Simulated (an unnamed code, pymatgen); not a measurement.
**Indexing a powder pattern**

A single-phase powder gives the lines below with neutrons of λ = 1.5402 Å. It contains Rh, Rb and K.

Simulated with pymatgen: kinematic powder neutron diffraction, constant wavelength, bound coherent scattering lengths of natural elements, Lorentz factor 1/(sin² θ cos θ), nuclear scattering alone; no thermal factor. Listed are the 25 strongest lines between 10° and 55°.

| 2θ (°) | d (Å) | I |
| --- | --- | --- |
| 16.205 | 5.4638 | 8.2 |
| 22.612 | 3.9281 | 23.4 |
| 22.804 | 3.8954 | 4.9 |
| 25.323 | 3.5134 | 13.2 |
| 27.945 | 3.1894 | 100.0 |
| 30.211 | 2.9552 | 18.9 |
| 32.193 | 2.7776 | 30.3 |
| 32.746 | 2.7319 | 27.6 |
| 36.116 | 2.4843 | 5.3 |
| 36.242 | 2.4760 | 27.5 |
| 39.817 | 2.2615 | 2.3 |
| 40.164 | 2.2428 | 16.0 |
| 41.842 | 2.1567 | 10.4 |
| 46.170 | 1.9640 | 6.2 |
| 46.581 | 1.9477 | 31.2 |
| 47.678 | 1.9054 | 4.1 |
| 49.150 | 1.8517 | 2.4 |
| 49.248 | 1.8483 | 35.8 |
| 49.541 | 1.8380 | 6.1 |
| 50.028 | 1.8213 | 1.0 |
| 50.686 | 1.7991 | 7.5 |
| 52.001 | 1.7567 | 25.9 |
| 52.095 | 1.7537 | 8.6 |
| 52.844 | 1.7306 | 1.1 |
| 54.836 | 1.6724 | 26.9 |

Find the lattice, the cell and the symmetry.

A cell with tetragonal axes accounts for every line: 1/d² = (h² + k²)/a² + l²/c². Least squares over the listed lines gives 1/a² = 0.016202 and 1/c² = 0.033497 Å⁻².

```
2θ (°)  1/d² obs  hkl  1/d² calc
16.205   0.03350  001    0.03350
22.612   0.06481  200    0.06481
22.804   0.06590  111    0.06590
25.323   0.08101  210    0.08101
27.945   0.09831  201    0.09831
30.211   0.11451  211    0.11451
32.193   0.12962  220    0.12962
32.746   0.13399  002    0.13399
36.116   0.16202  310    0.16202
36.242   0.16312  221    0.16312
39.817   0.19552  311    0.19552
40.164   0.19880  202    0.19880
41.842   0.21500  212    0.21500
46.170   0.25923  400    0.25924
46.581   0.26361  222    0.26361
47.678   0.27544  410    0.27544
49.150   0.29164  330    0.29164
49.248   0.29273  401    0.29273
```

(The table shows the first 18 lines; the rest index alike.) Cell: a = 7.8562 Å, c = 5.4638 Å; volume 337.2 Å³.

In the true structure no condition holds for general hkl: the lattice is primitive. Further conditions: 0kl: k=2n (conditions on zones mark glide planes, those on rows screw axes). Absences alone leave P4bm, P-4b2 and P4/mbm; intensities must choose among them.

The lines alone don't give the cell's content. In the model, 2 formula units of K2RbRh fill the cell, 42.2 Å³ a site, density 2.63 g/cm³.

The structure behind the pattern is K2RbRh in P4/mbm (no. 127):

| site | atom | x | y | z |
| --- | --- | --- | --- | --- |
| 2d | Rh | 0 | 1/2 | 0 |
| 2a | Rb | 0 | 0 | 0 |
| 4h | K | 1/3 | 1/6 | 1/2 |

A made-up structure: cell and coordinates come from a PBE relaxation of a made-up starting structure.

Wall times of the underlying runs (K2RbRh), all on 4 threads of Arm Neoverse V2, shared host:

| program | run | level | atoms | k-mesh | cutoff | wall time |
| --- | --- | --- | --- | --- | --- | --- |
| pymatgen | neutron powder pattern | – | – | – | – | 1.2 s |
| unnamed code | cell relaxation | PBE | 8 | 4×4×5 | 420 eV | 17 s |

[Logs are printed without paths, hosts, clocks, repeated set-up lines and the standing remarks that a program may print on its own settings, such as how far it seeks lower states.]

[A formula made up here can match a known compound.]
